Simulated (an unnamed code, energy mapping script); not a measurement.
# MnSe in the zinc-blende structure: energy mapping under LDA+U (5.2 eV), part 2 of 2

Aim: the exchange couplings of MnSe in the zinc-blende structure from the energies of a few collinear orders, and the ordering temperature that they give.

LDA with U = 5.2 eV on Mn d, ortho-atomic projectors; plane waves, U on orthogonalised atomic orbitals unless named otherwise, collinear spin, no spin–orbit coupling.

So far. Step 8 (Parallel start in cell C (6 atoms)): The run ends ferromagnetic. For each magnetic atom its energy differs from the parallel run of the first cell by 0.10 meV, an error that one common reference would have brought in. Step 9 (Uncompensated ++− start in cell C (6 atoms)): The run ends ferrimagnetic, 12.24 meV a magnetic atom below the parallel order of its cell.

### 10. Parallel start in cell D (6 atoms)

This run holds the same structure in another cell (b 4.280 → 6.053 Å, c 10.484 → 7.413 Å, α 90.0 → 114.1°, β 90.0 → 106.8°, γ 120.0 → 90.0°).

The input, input.yaml:

```yaml
crystal:
  lattice:
    - [0.0, -3.026340228, -3.026340228]
    - [-6.052680456, 0.0, 0.0]
    - [3.026340228, 6.052680456, -3.026340228]
  atoms:
    - { symbol: Mn, position: [0.666666667, 0.666666667, 0.333333333], spin: 4.5 }
    - { symbol: Mn, position: [0.333333333, 0.333333333, 0.666666667], spin: 4.5 }
    - { symbol: Mn, position: [0.0, 0.0, 0.0], spin: 4.5 }
    - { symbol: Se, position: [0.166666667, 0.416666667, 0.333333333] }
    - { symbol: Se, position: [0.833333333, 0.083333333, 0.666666667] }
    - { symbol: Se, position: [0.5, 0.75, 0.0] }
magnetization:
  spin_polarized: true
kpoints:
  mp_grid: { grid: [6, 6, 6] }
hamiltonian:
  xc: lda
  hubbard:
    sites:
      - { species: Mn, l: d, u_eff: 5.2 }
      - { site: 0, l: d, u_eff: 5.2, starting_ns: [{ spin: up, occupation_matrix: mn1_major }, { spin: down, occupation_matrix: mn1_minor }] }
      - { site: 1, l: d, u_eff: 5.2, starting_ns: [{ spin: up, occupation_matrix: mn1_major }, { spin: down, occupation_matrix: mn1_minor }] }
      - { site: 2, l: d, u_eff: 5.2, starting_ns: [{ spin: up, occupation_matrix: mn1_major }, { spin: down, occupation_matrix: mn1_minor }] }
    projectors: ortho-atomic
    occupation_matrices:
      mn1_major:
        matrix:
          - [0.998, 0.0, 0.0, 0.0, 0.0]
          - [0.0, 0.996, 0.0, 0.0, 0.0]
          - [0.0, 0.0, 0.996, 0.0, 0.0]
          - [0.0, 0.0, 0.0, 0.998, 0.0]
          - [0.0, 0.0, 0.0, 0.0, 0.996]
      mn1_minor:
        matrix:
          - [0.019, 0.0, 0.0, 0.0, 0.0]
          - [0.0, 0.059, 0.0, 0.0, 0.0]
          - [0.0, 0.0, 0.059, 0.0, 0.0]
          - [0.0, 0.0, 0.0, 0.019, 0.0]
          - [0.0, 0.0, 0.0, 0.0, 0.059]
scf:
  occupations: { method: fermi_dirac, width: 0.03 }
output:
  eigenvalues: true
```

On the command line:

```bash
dft run input.yaml --threads 4 --pin off --max-ram 8192MiB --backend cpu --events-out ev --progress --plain --runs-dir out
```

Elapsed: 35 s, on 4 threads of Arm Neoverse V1, shared host; peak memory 1 GiB.

The run ends ferromagnetic. For each magnetic atom its energy differs from the parallel run of the first cell by 0.01 meV, an error that one common reference would have brought in.

### 11. Order 8: uncompensated ++−, cell D of 6 atoms

This order reverses 6.67 of the 12 neighbours at 4.28 Å, 2.67 of the 6 neighbours at 6.05 Å and 8 of the 24 neighbours at 7.41 Å, counted for an average magnetic atom.

input.yaml: that of step 10 with these lines changed.

```diff
@@ -8,3 +8,3 @@
     - { symbol: Mn, position: [0.333333333, 0.333333333, 0.666666667], spin: 4.5 }
-    - { symbol: Mn, position: [0.0, 0.0, 0.0], spin: 4.5 }
+    - { symbol: Mn, position: [0.0, 0.0, 0.0], spin: -4.5 }
     - { symbol: Se, position: [0.166666667, 0.416666667, 0.333333333] }
@@ -23,3 +23,3 @@
       - { site: 1, l: d, u_eff: 5.2, starting_ns: [{ spin: up, occupation_matrix: mn1_major }, { spin: down, occupation_matrix: mn1_minor }] }
-      - { site: 2, l: d, u_eff: 5.2, starting_ns: [{ spin: up, occupation_matrix: mn1_major }, { spin: down, occupation_matrix: mn1_minor }] }
+      - { site: 2, l: d, u_eff: 5.2, starting_ns: [{ spin: up, occupation_matrix: mn1_minor }, { spin: down, occupation_matrix: mn1_major }] }
     projectors: ortho-atomic
```

It took 32 s on 4 threads; peak memory 1.1 GiB.

The run ends ferrimagnetic, 20.31 meV a magnetic atom below the parallel order of its cell.

### 12. Mapping onto a Heisenberg model

Each energy difference is a sum of couplings weighted by the pairs that the order reverses. A few near shells are fitted to the differences by least squares. Energies are those extrapolated to zero occupation width, not the free energies F.

Energies from the parallel order of the same cell:

| order | atoms | energy (meV a magnetic atom) | moments (μB) | moments kept as typed | opposed neighbours at 4.28, 6.05, 7.41 Å |
| --- | --- | --- | --- | --- | --- |
| parallel in cell A | 4 | 0.00 | 4.53 | yes | 0, 0, 0 |
| compensated +− in cell A | 4 | -18.18 | 4.50 | yes | 6, 6, 12 |
| parallel in cell B | 4 | 0.00 | 4.53 | yes | 0, 0, 0 |
| compensated +− in cell B | 4 | -24.14 | 4.49 | yes | 8, 0, 16 |
| parallel in cell C | 6 | 0.00 | 4.53 | yes | 0, 0, 0 |
| uncompensated ++− in cell C | 6 | -12.24 | 4.50 to 4.51 | yes | 4, 4, 12 |
| parallel in cell D | 6 | 0.00 | 4.53 | yes | 0, 0, 0 |
| uncompensated ++− in cell D | 6 | -20.31 | 4.48 to 4.50 | yes | 6.67, 2.67, 8 |

Couplings from the energies, with E = −Σ J e·e over ordered pairs:

| pair | distance (Å) | neighbours | J (meV) |
| --- | --- | --- | --- |
| Mn–Mn | 4.28 | 12 | -1.52 |
| Mn–Mn | 6.05 | 6 | -0.0114 |
| Mn–Mn | 7.41 | 24 | 0.00336 |

Adding the shell at 8.56 Å gives -1.5, -0.0063, -0.0016 and -0.013 meV and a mean-field temperature of 46.8 K, an exact solve that tests nothing.

In mean field these couplings order at 47.0 K, and give a Curie–Weiss temperature of -141 K.

### 13. Finite temperature

Mean field ignores fluctuations and overstates the ordering temperature, so the model is also sampled. The heat capacity peaks where order sets in.

Classical unit spins with these couplings on 8×8×4 copies of a cell that holds the lowest order (512 spins), heat-bath sweeps, cooled from random directions, 1009 sweeps to settle and 3027 measured at each temperature, averaged over 4 runs.

| T (K) | order along the lowest pattern | net moment | heat capacity (k_B a spin) |
| --- | --- | --- | --- |
| 5.64 | 0.06 | 0.01 | 1.01 |
| 9.64 | 0.07 | 0.01 | 1.12 |
| 15.7 | 0.16 | 0.01 | 1.95 |
| 19.7 | 0.11 | 0.01 | 1.07 |
| 23.7 | 0.09 | 0.01 | 0.82 |
| 29.7 | 0.08 | 0.02 | 0.68 |
| 33.7 | 0.07 | 0.02 | 0.59 |
| 37.7 | 0.07 | 0.02 | 0.51 |
| 41.7 | 0.07 | 0.02 | 0.45 |
| 47.7 | 0.06 | 0.02 | 0.35 |
| 51.7 | 0.06 | 0.02 | 0.33 |

The smoothed heat capacity peaks at 15.5 K. The order column follows one pattern alone; equivalent domains or another pattern share the rest.

### 14. Outcome

| Property | Result |
| --- | --- |
| lowest order tried | compensated +− in cell B |
| largest fitted value, Mn–Mn at 4.28 Å | -1.52 meV |
| ordering temperature, mean field | 47.0 K |
| heat-capacity peak, Monte Carlo | 15.5 K |

**Reading.** Of the orders tried, MnSe in the zinc-blende structure prefers the order “compensated +− in cell B” under LDA+U (5.2 eV), with 8 of 12 neighbours at 4.28 Å, 0 of 6 neighbours at 6.05 Å and 16 of 24 neighbours at 7.41 Å opposed, and the heat capacity of the fitted model peaks near 16 K (Monte Carlo, classical spins). The model's best pattern is not among the orders that were run. The largest fitted coupling is the Mn–Mn pair at 4.28 Å, antiferromagnetic at -1.5 meV, across a ligand at about 109°. The orders also reverse pairs at 8.56 Å, which are not fitted, so the fitted values hold their part too. With 4 differences for 3 couplings the fit misses by 0.085 meV at most, a small part of the spread. In the fitted orders moments change by up to 1.2 % against the parallel run of the same cell, so their size stays put. Monte Carlo puts the peak at 0.33 of the mean-field temperature, low enough to point to frustration or weakly coupled layers or chains. In tests on simple cubic and body-centred models such peaks lay 5 to 6 % under the bulk value. On cooling, the order along the one computed pattern stays at or under 0.16: the model settles in an equivalent domain, a degenerate mixture or another order. The Curie–Weiss temperature is 9.1 times the peak temperature in size, a mark of frustration. The parallel order holds 5 μB a magnetic atom, spin 2.5; the common factor (S+1)/S would raise the classical 15.5 K to 21.7 K, a correction that often overshoots. The cell was built from a prototype and relaxed; a distortion that needs a larger cell, or another structure that the compound may prefer, is not captured.

[Logs and program files are shortened in this print: banners, set-up blocks, solver, clock and traceback lines can be left out without a mark of their own.]

[Logs are printed without paths, hosts, clocks, repeated set-up lines and the standing remarks that a program may print on its own settings, such as how far it seeks lower states.]

[Hosts, paths, dates, database ids (printed as entryN), source tags and the programs' standing remarks are cut or masked in the printed files.]

[Where a cell is said to come from a database of computed structures, the database is the Materials Project.]
